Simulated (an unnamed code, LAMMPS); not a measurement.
# Amorphous polycarbonate of ethylene (as short chains C26O24H38) at 300 K (176 atoms): cheaper and dearer calculations compared, part 2 of 2

One fixed geometry of amorphous polycarbonate of ethylene (as short chains C26O24H38) at 300 K (176 atoms) is solved on a ladder of settings. A setting counts as converged where the r.m.s. difference of forces stays under 1 % of the r.m.s. force.

unnamed code; Kohn-Sham DFT, PBE+D4, PAW (set soft_2), plane waves.

The cell: 52 C, 48 O and 76 H. The network of contacts between molecules at the start is that of the classical potential that made the cell. The density was typed from a rule of thumb and may lie off the real one at this temperature. The Brillouin zone is sampled at Γ only, in a cell whose shortest periodic width is 12 Å.

So far. Step 9 (Support functions low): Forces differ from the reference by 6.2 meV/Å r.m.s., 0.65 % of their size, within a tolerance of 1 %; the energy by -4.8 meV/atom and the pressure by -0.032 GPa. It took 2.6 min and 13 cycles; the reference's time can't be set against it, since the two runs asked for unlike analyses. Step 10 (Other settings): Forces differ from the reference by 4.6 meV/Å r.m.s., 0.48 % of their size; the pressure by +0.059 GPa.

### Step 13. Distances and neighbours

These statistics describe the geometry on which the runs were made.

Density 1.28 g/cm³, 10.81 Å³ an atom.

Pair distribution functions g(r), in bins of 0.2 Å:

```csv
r (Å),total,H-H,H-C,H-O,C-C,C-O,O-O
0.90,0.05,0.00,0.20,0.00,0.00,0.00,0.00
1.10,3.12,0.00,11.90,0.00,0.00,0.44,0.00
1.30,1.36,0.00,0.00,0.00,0.00,8.45,0.00
1.50,1.09,0.00,0.00,0.00,4.42,4.37,0.00
1.70,0.54,2.89,0.00,0.00,0.00,0.00,0.00
1.90,0.32,0.92,0.10,0.54,0.00,0.00,0.00
2.10,1.39,0.24,2.17,2.85,0.24,0.00,1.28
2.30,1.19,0.53,0.87,0.57,2.90,0.67,4.93
2.50,1.08,1.44,0.88,1.43,0.36,1.32,0.00
2.70,0.94,1.16,0.58,1.70,0.00,0.97,0.27
2.90,0.60,0.68,0.57,1.00,0.26,0.25,0.39
3.10,0.77,1.40,0.77,0.54,0.69,0.44,0.70
3.30,0.65,0.41,0.80,0.87,0.20,0.75,0.31
3.50,0.95,0.71,1.02,0.93,0.32,1.40,1.13
3.70,0.86,0.78,0.95,1.03,0.62,0.71,0.81
3.90,0.93,0.83,0.95,1.16,0.83,0.73,0.95
4.10,1.02,0.84,0.93,1.15,1.03,1.22,0.89
4.30,1.07,1.26,0.88,1.15,1.08,1.11,0.89
4.50,1.12,1.00,1.15,0.95,1.58,1.25,0.98
4.70,1.08,1.07,1.12,1.13,1.45,0.77,0.96
4.90,1.07,1.08,1.07,1.02,1.17,1.11,1.04
5.10,1.09,1.02,1.17,1.07,1.06,1.18,0.93
5.30,1.07,0.93,1.15,0.93,1.16,1.20,1.21
5.50,1.01,1.02,1.06,0.96,1.28,0.92,0.83
5.70,1.08,1.10,1.04,1.08,1.28,0.94,1.31
5.90,1.04,1.07,1.17,0.94,1.25,0.88,1.03
6.10,1.00,1.10,1.00,0.94,0.80,1.04,1.13
```

Bonds by pair of elements; cutoffs follow the first minimum of g(r), held within bounds set by covalent radii, and pairs that aren't listed don't count as bonded:

```csv
pair A-B,cutoff (Å),bonds,mean length (Å),spread (Å),shortest (Å),B about A,A about B
H-C,1.34,76,1.10,0.031,0.992,1,1.46
C-C,1.85,18,1.51,0.04,1.40,0.692,0.692
C-O,1.73,80,1.36,0.082,1.17,1.54,1.67
```

How many atoms have how many bonded neighbours:

```csv
element,mean,1,2,3,4
C,3.69,0,0,16,36
H,1,76,0,0,0
O,1.67,16,32,0,0
```

Bond angles, per cent of each kind in bins of 5°:

```csv
angle (°),C-C-H,H-C-O,O-C-O,H-C-H,C-O-C
95–100,0.0,3.0,0.0,11.4,0.0
100–105,10.8,21.2,4.2,22.7,0.0
105–110,35.1,28.8,16.7,38.6,12.5
110–115,37.8,39.4,12.5,22.7,62.5
115–120,16.2,6.1,0.0,4.5,25.0
120–125,0.0,1.5,31.2,0.0,0.0
125–130,0.0,0.0,27.1,0.0,0.0
130–135,0.0,0.0,8.3,0.0,0.0
```

Bond angles (no mean is given where the spread exceeds 20°):

```csv
angle,count,mean (°),spread (°)
C-C-H,74,110,4
H-C-O,66,109,4.8
O-C-O,48,120,8.7
H-C-H,44,107,4.8
C-O-C,32,113,3
```

Bond length by coordination (bonds to H left out):

```csv
element,coordination,atoms,mean bond length (Å)
C,3,16,1.31
C,4,36,1.47
O,1,16,1.22
O,2,32,1.39
```

First main peaks of g(r), for some of the pairs, lie near 1.8 Å (H-H), 1.1 Å (H-C), 2.1 Å (H-O), 1.5 Å (C-C), 1.4 Å (C-O) and 2.3 Å (O-O). Counting bonds as in the table, 69 % of C atoms have 4, all H atoms have 1 and 67 % of O atoms have 2 bonded neighbours. The C-C-H angle averages 110° with a spread of 4°.

The surroundings of H78, which bears the longest force, nearest first, numbered as they follow in the input and with coordinates relative to it.

```csv
atom,x,y,z,distance (Å),bonds,Löwdin charge (e),Fx,Fy,Fz (eV/Å)
H78,0.00,0.00,0.00,0.00,1,0.23,-3.50,-2.92,1.22
C42,0.71,0.60,-0.34,0.99,4,-0.07,2.77,1.55,0.35
H79,1.62,0.07,-0.25,1.64,1,0.20,1.49,-0.62,0.49
O41,0.55,0.98,-1.64,1.99,2,-0.25,-0.84,1.24,-1.93
C43,0.65,1.84,0.44,2.00,4,-0.05,1.90,0.54,0.40
C39,-0.13,0.05,-2.29,2.30,3,0.72,-0.49,-0.88,-2.00
O44,0.67,1.46,1.80,2.41,2,-0.26,-0.56,-0.46,0.29
H80,-0.19,2.43,0.16,2.44,1,0.21,-0.87,0.60,-0.03
O40,0.00,-1.14,-2.17,2.45,1,-0.43,-0.14,-0.36,0.57
H57,0.18,-1.52,1.96,2.48,1,0.21,-0.57,0.83,-0.85
H81,1.58,2.39,0.30,2.88,1,0.18,0.09,0.67,-0.45
O38,-0.96,0.63,-3.20,3.40,2,-0.27,0.62,1.15,1.43
O116,-3.28,0.90,0.10,3.41,1,-0.44,-0.48,0.46,1.23
```

The column of bonds counts only the pairs H-C within 1.34 Å, C-C within 1.85 Å, C-O within 1.73 Å; other neighbours, such as metal atoms beside each other in a compound, aren't counted, and periodic images can show an atom twice.

### Step 14. Summary of results

```json
{"free energy per atom": "-235.6470 eV/atom", "pressure": "0.8241 GPa", "r.m.s. force component": "0.9482 eV/Å", "gap (highest filled to lowest empty level)": "5.211 eV", "wall time of the 8 DFT runs": "7 min"}
```

**Reading.** Tightening the reference moves its forces by 0.0013 % with the preset high at the same cutoff, within the tolerance. No finished run tests a higher cutoff or a denser k-mesh on its own, so convergence there is open. Of the other numerical variants, support functions low (0.65 %) stays within 1 % of the reference; cutoff 300 eV (12 %) lies over 1 %. Among the changes of functional, dispersion, potentials or spin set against this reference that can be judged, functional BLYP+D4 moves the forces most, by 133 meV/Å r.m.s. (14 %). Left aside here: hamiltonian.dispersion = "d3bjatm", scf.initial_density.chi_scale = 0.3, scf.occupations.method = "fermi_dirac" and scf.occupations.width = 0.05 (4.6 meV/Å). At 176 atoms the run with support functions low takes roughly 4.1 times the time of plane waves (whose run also made extra analyses, so the like-for-like ratio is larger), in 13 SCF cycles against 10. Differences between support functions and plane waves include what basis error the plane-wave run still has.

The highest filled and lowest empty levels differ by 5.21 eV (at Γ alone); a semilocal functional tends to put such gaps too low. In a disordered cell it changes from sample to sample, and tail or defect levels can set it. Counting bonds as in the table, 69 % of C atoms have 4, all H atoms have 1 and 67 % of O atoms have 2 bonded neighbours.

**Limits.** The force components of 0.95 eV/Å r.m.s. reflect the temperature of the frame as well as the gap between the generating potential and DFT, above all in bond lengths inside molecules. The pressure of a single frame lacks the kinetic term.

Measured cost of this study's runs, whether or not they are used above (H19C13O12, 176 atoms), on shared hosts:

| program | run | level | k-mesh | cutoff | hardware | runs | wall time |
| --- | --- | --- | --- | --- | --- | --- | --- |
| unnamed code | SCF and DOS | PBE+D4 | 1×1×1 | 420 eV | 4 threads of Arm Neoverse V2 | 2 | 38 to 42 s each |
| unnamed code | SCF and DOS | RPBE+D4 | 1×1×1 | 420 eV | 4 threads of Arm Neoverse V2 | 1 | 36 s |
| unnamed code | SCF and DOS | PBE+D3(BJ) | 1×1×1 | 420 eV | 4 threads of Arm Neoverse V2 | 2 | 32 to 51 s each |
| unnamed code | SCF and DOS (altered settings) | PBE+D4 | 1×1×1 | 300 eV | 4 threads of Arm Neoverse V2 | 1 | 25 s |
| unnamed code | SCF and DOS | BLYP+D4 | 1×1×1 | 420 eV | 4 threads of Arm Neoverse V2 | 1 | 37 s |
| unnamed code | SCF and DOS | PBE+D4, low-accuracy support functions | 1×1×1 | 420 eV | 4 threads of Arm Neoverse V2 | 1 | 2.6 min |

[Logs are printed without paths, hosts, clocks, repeated set-up lines and the standing remarks that a program may print on its own settings, such as how far it seeks lower states.]

[Hosts, paths, dates, database ids (printed as entryN), source tags and the programs' standing remarks are cut or masked in the printed files.]
